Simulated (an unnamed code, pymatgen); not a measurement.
**NaYMo2: calculated diffraction lines**

Space group P4/mbm (no. 127), a = 5.5383 Å, c = 5.0683 Å.

| site | atom | x | y | z |
| --- | --- | --- | --- | --- |
| 4h | Mo | 0.2345 | 0.2655 | 1/2 |
| 2d | Y | 0 | 1/2 | 0 |
| 2a | Na | 1/2 | 1/2 | 0 |

A made-up structure: cell and coordinates come from a PBE relaxation of a made-up starting structure.

Give the powder pattern for neutrons of λ = 1.494 Å, 2θ from 5° to 55° (lines of intensity 1 or more; no thermal factor).

| 2θ (°) | d (Å) | I | hkl |
| --- | --- | --- | --- |
| 21.993 | 3.9162 | 3.8 | 110 |
| 27.898 | 3.0989 | 4.2 | 111 |
| 34.288 | 2.5341 | 27.6 | 002 |
| 35.107 | 2.4768 | 1.1 | 210 |
| 35.805 | 2.4301 | 100.0 | 201 |
| 39.228 | 2.2253 | 1.9 | 211 |
| 41.110 | 2.1275 | 2.3 | 112 |
| 44.852 | 1.9581 | 32.7 | 220 |
| 49.887 | 1.7713 | 1.2 | 212 |
| 50.494 | 1.7514 | 1.3 | 310 |
| 53.650 | 1.6553 | 3.3 | 311 |

The strongest lines are 201 at 35.80°, 220 at 44.85° and 002 at 34.29°. Calculated with pymatgen: kinematic powder neutron diffraction, constant wavelength, bound coherent scattering lengths of natural elements, Lorentz factor 1/(sin² θ cos θ), nuclear scattering alone.

Intensity goes as |F|² × multiplicity × Lorentz factor, with F = Σ b exp(−B s²) × Σ exp 2πi(hx + ky + lz) over the elements, s = sin θ/λ (b in fm):

| hkl | s (Å⁻¹) | Mo: b·T × phase sum | Y: b·T × phase sum | Na: b·T × phase sum | abs F | m | L | I |
| --- | --- | --- | --- | --- | --- | --- | --- | --- |
| 201 | 0.206 | 6.71 × (3.92) | 7.75 × (2.00) | 3.63 × (2.00) | 49.1 | 8 | 11.1 | 100.0 |
| 211 | 0.225 | 6.71 × (0.77) | 7.75 × (0.00) | 3.63 × (0.00) | 5.2 | 16 | 9.4 | 1.9 |
| 112 | 0.235 | 6.71 × (-0.04) | 7.75 × (-2.00) | 3.63 × (2.00) | 8.5 | 8 | 8.7 | 2.3 |

For 201, |F| is 99 % of what all atoms in phase would give; for 211 it is 10 %.

Run times and hardware (NaYMo2), all on 4 threads of Intel Xeon Platinum 8559C (Emerald Rapids), shared host:

| program | run | level | atoms | k-mesh | cutoff | wall time |
| --- | --- | --- | --- | --- | --- | --- |
| pymatgen | neutron powder pattern | – | – | – | – | 1.2 s |
| unnamed code | cell relaxation | PBE | 8 | 4×4×6 | 420 eV | 51 s |

[A formula made up here can match a known compound.]
